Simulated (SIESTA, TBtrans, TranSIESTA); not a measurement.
# Green-function transport: In chain with one bond drawn out by 0.3 Å, first of a series, part 2 of 5

Aim: the trend of the conductance over a series that starts from In chain with one bond drawn out by 0.3 Å. The current runs along the third cell vector; the first and last atoms are layers of the leads.

SIESTA 5.4.2, TranSIESTA 5.4.2 and TBtrans 5.4.2; PBE, numerical atomic orbitals (DZP), PseudoDojo norm-conserving files converted to PSML; Green functions with half-infinite leads (the session's first sound run).

So far. Step 2 (The electrode): SIESTA lists orbital radii in bohr. The longest on the lead's atoms, 8.35 bohr, is 4.42 Å, so two such orbitals overlap up to 8.83 Å; the nearest atoms of layers two apart are 11.80 Å apart. The projectors of the pseudopotentials let the Hamiltonian reach a little farther than the overlap. Step 3 (Self-consistent junction, 0 V, case stretch 0.3 Å): The open region is not held to a fixed charge; it ends 0.0013 electron over neutrality, which is small.

## Step 4: T(E) at 0 V, case stretch 0.3 Å

This step: PBE, numerical atomic orbitals (DZP), PseudoDojo norm-conserving files converted to PSML; open system by non-equilibrium Green functions (TBtrans 5.4.2).

T(E) comes from the Green function of the saved Hamiltonian with both leads attached, energy by energy.

TBT.fdf

```
TS.Voltage 0 eV
%block TBT.k
  1 0 0 0.0
  0 1 0 0.0
  0 0 1 0.0
%endblock TBT.k
%block TBT.Contour.line
  from -2.0125 eV to 2.0125 eV
  delta 0.025 eV
  method mid-rule
%endblock TBT.Contour.line
TBT.T.Bulk true
TBT.DOS.Gf true
TBT.T.Eig 3
TBT.Elecs.Eta 0.0001 eV
TBT.DOS.A true
TBT.Current.Orb true
%include DEV.fdf
```

Run with:

```sh
> OMP_NUM_THREADS=1 mpirun -n 4 tbtrans TBT.fdf > s0.tbt0.out
```

The log of the run:

```text
[set-up: chosen lines alone; mixer, timer, moment and ruler lines and repeats of a warning are left out throughout]
                           *  WELCOME TO TBtrans  *
reinit: Reading from file TBT.fdf
reinit: System Label: DEV
tbt: Number of transport k-points = 1
tbt: Electronic temperature (reference)             =  300.0000 K
tbt: No applied bias
tbt:           >> Electrodes <<
tbt: >> Left
tbt:   Chemical shift                               =    0.000000 eV
tbt:   Electronic temperature                       =  300.000000 K
tbt:   Electrode self-energy imaginary Eta          =  0.1000E-03 eV
tbt: >> Right
tbt:   Chemical shift                               =    0.000000 eV
tbt:   Electronic temperature                       =  300.000000 K
tbt:   Electrode self-energy imaginary Eta          =  0.1000E-03 eV
ts:              >> TBtrans contour <<
 Left principal cell is perfect!
 Right principal cell is perfect!
Region (4): [A]-device
  [ 4 -- 7 ]
  [ 1 -- 3 ]
  [ 4 -- 5 ]
  [ 8 -- 10 ]
  [ 6 -- 7 ]
Region (3): [TRI] device region
tbt: [memory] sum of electrode and sparse: 728.969 kB
tbt: Estimated file size of DEV.TBT.nc: 2.842 MB
[...]
Currents (ensure entire Fermi function window):
Left -> Right, V [V] / I [A]:  0.00000     V /  0.00000     A
Left -> Right, V [V] / P [W]:  0.00000     V /  0.00000     W
```

It took 1.4 s on 4 MPI ranks of Arm Neoverse V1, shared host; peak memory 0.18 GiB.

Numbers from this step:

* transmission at the Fermi level: 2.866
* open channels of the lead: 2.998
* conductance: 2.859 G₀
* thermopower: -0.9749 μV/K

One spin; set to 0 where a lead has no channel. The transmission by energy, zero at the Fermi level:

| energy (eV) | transmission |
| --- | --- |
| -2.000 | 0.696 |
| -1.800 | 0 |
| -1.600 | 0 |
| -1.400 | 0 |
| -1.200 | 0.982 |
| -1.000 | 0.980 |
| -0.800 | 0.978 |
| -0.600 | 0.977 |
| -0.400 | 0.976 |
| -0.200 | 0.975 |
| 0.000 | 2.87 |
| 0.200 | 2.84 |
| 0.400 | 2.82 |
| 0.600 | 2.81 |
| 0.800 | 2.81 |
| 1.000 | 2.80 |
| 1.200 | 2.80 |
| 1.400 | 2.81 |
| 1.600 | 2.81 |
| 1.800 | 2.80 |
| 2.000 | 2.80 |

Mulliken DOS an atom, one spin over height of the atomic layer and energy from the Fermi level.

log10 of the mean of each cell in states/eV. Values, 12 rows by 4 columns:
```
-0.4 -0.3 -0.3 -0.4
-0.4 -0.3 -0.3 -0.4
-0.4 -0.2 -0.2 -0.4
-0.4 -0.2 -0.2 -0.4
-0.3 -0.1 -0.1 -0.3
 0.0  0.0  0.0  0.0
 0.1  0.1  0.1  0.1
-1.1 -1.0 -1.0 -1.1
-1.0 -0.9 -0.9 -1.0
-1.0 -0.8 -0.8 -1.0
-4.1 -4.4 -4.4 -4.1
-1.5 -1.5 -1.5 -1.5
```
Columns: height of the atomic layer (Å) from 10.3 to 19.5; rows upwards: energy from the Fermi level (eV) from -2 to 2.

One spin. The open channels of the lead by energy, zero at the Fermi level:

energy (eV), open channels of the lead and a bar:
```
   -2.000       1.00 ##########
   -1.900       0.00 
   -1.800       0.00 
   -1.700       0.00 
   -1.600       0.00 
   -1.500       0.00 
   -1.400       0.00 
   -1.300       0.00 
   -1.200       1.00 ##########
   -1.100       1.00 ##########
   -1.000       1.00 ##########
   -0.900       1.00 ##########
   -0.800       1.00 ##########
   -0.700       1.00 ##########
   -0.600       1.00 ##########
   -0.500       1.00 ##########
   -0.400       1.00 ##########
   -0.300       1.00 ##########
   -0.200       1.00 ##########
   -0.100       3.00 ##############################
    0.000       3.00 ##############################
    0.100       3.00 ##############################
    0.200       3.00 ##############################
    0.300       3.00 ##############################
    0.400       3.00 ##############################
    0.500       3.00 ##############################
    0.600       3.00 ##############################
    0.700       3.00 ##############################
    0.800       3.00 ##############################
    0.900       3.00 ##############################
    1.000       3.00 ##############################
    1.100       3.00 ##############################
    1.200       3.00 ##############################
    1.300       3.00 ##############################
    1.400       3.00 ##############################
    1.500       3.00 ##############################
    1.600       3.00 ##############################
    1.700       3.00 ##############################
    1.800       3.00 ##############################
    1.900       3.00 ##############################
    2.000       3.00 ##############################
```

The density of states, device has structure finer than the step of the table below, so its rows give means over 0.1 eV, whole bins alone (the curve runs from -2 to 2 eV). Peaks (eV: height): -0.15: 17.3.

One spin; device region. Table of density of states, device by energy, zero at the Fermi level; means over each step:

| energy (eV) | density of states, device (states/eV) |
| --- | --- |
| -1.9 | 0.0747 |
| -1.8 | 2.2e-4 |
| -1.7 | 1.8e-4 |
| -1.6 | 1.8e-4 |
| -1.5 | 2.1e-4 |
| -1.4 | 3.5e-4 |
| -1.3 | 0.365 |
| -1.2 | 0.610 |
| -1.1 | 0.486 |
| -1.0 | 0.443 |
| -0.9 | 0.421 |
| -0.8 | 0.407 |
| -0.7 | 0.398 |
| -0.6 | 0.390 |
| -0.5 | 0.384 |
| -0.4 | 0.380 |
| -0.3 | 0.376 |
| -0.2 | 2.49 |
| -0.1 | 9.09 |
| 0.0 | 5.22 |
| 0.1 | 4.19 |
| 0.2 | 3.60 |
| 0.3 | 3.19 |
| 0.4 | 2.88 |
| 0.5 | 2.64 |
| 0.6 | 2.44 |
| 0.7 | 2.29 |
| 0.8 | 2.17 |
| 0.9 | 2.07 |
| 1.0 | 2.00 |
| 1.1 | 1.94 |
| 1.2 | 1.90 |
| 1.3 | 1.87 |
| 1.4 | 1.85 |
| 1.5 | 1.84 |
| 1.6 | 1.84 |
| 1.7 | 1.85 |
| 1.8 | 1.86 |
| 1.9 | 1.87 |

Table of eigenchannel transmission by energy, zero at the Fermi level:

```
energy (eV)  channel 1  channel 2  channel 3
     -2.000      0.696    1.1e-10    3.2e-11
     -1.900     5.0e-7    9.9e-11    3.2e-11
     -1.800     5.4e-8    9.9e-11    3.2e-11
     -1.700     2.8e-8    1.0e-10    3.2e-11
     -1.600     2.6e-8    1.0e-10    3.1e-11
     -1.500     4.0e-8    1.0e-10    3.1e-11
     -1.400     1.3e-7    1.0e-10    3.1e-11
     -1.300     2.0e-4    1.0e-10    3.1e-11
     -1.200      0.982    1.0e-10    3.0e-11
     -1.100      0.981    1.0e-10    3.0e-11
     -1.000      0.980    1.0e-10    2.9e-11
     -0.900      0.979    1.0e-10    2.8e-11
     -0.800      0.978    1.0e-10    2.6e-11
     -0.700      0.977    1.0e-10    2.4e-11
     -0.600      0.977    1.0e-10    2.1e-11
     -0.500      0.976    1.0e-10    1.7e-11
     -0.400      0.976    1.0e-10    5.3e-11
     -0.300      0.975    8.1e-10    8.1e-10
     -0.200      0.975     7.2e-8     7.2e-8
     -0.100      0.975      0.938      0.938
      0.000      0.975      0.945      0.945
      0.100      0.975      0.940      0.940
      0.200      0.975      0.935      0.935
      0.300      0.975      0.929      0.929
      0.400      0.975      0.925      0.925
      0.500      0.975      0.921      0.921
      0.600      0.975      0.919      0.919
      0.700      0.975      0.917      0.917
      0.800      0.975      0.916      0.916
      0.900      0.975      0.915      0.915
      1.000      0.975      0.915      0.915
      1.100      0.975      0.915      0.915
      1.200      0.975      0.915      0.915
      1.300      0.975      0.915      0.915
      1.400      0.975      0.915      0.915
      1.500      0.975      0.915      0.915
      1.600      0.975      0.915      0.915
      1.700      0.975      0.915      0.915
      1.800      0.974      0.914      0.914
      1.900      0.974      0.913      0.913
      2.000      0.974      0.912      0.912
```

The conductance is 2.86 G0. The largest eigenchannels at the Fermi level pass 0.98, 0.95 and 0.95. By hand: With G0 = 2e²/h = 77.48 µS, G = 2.86 × 77.48 µS = 222 µS, a resistance of 4.51 kΩ. The shot noise follows from the channels: F = ΣT(1 − T)/ΣT = 0.127 / 2.87 = 0.044.

(Part 2 of 5 ends here.)

[Logs are printed without paths, hosts, clocks, repeated set-up lines and the standing remarks that a program may print on its own settings, such as how far it seeks lower states.]

[Hosts, paths, dates, database ids (printed as entryN), source tags and the programs' standing remarks are cut or masked in the printed files.]

[The hand estimate by Mott's formula is printed only where it lies within 25 % of the full integral.]
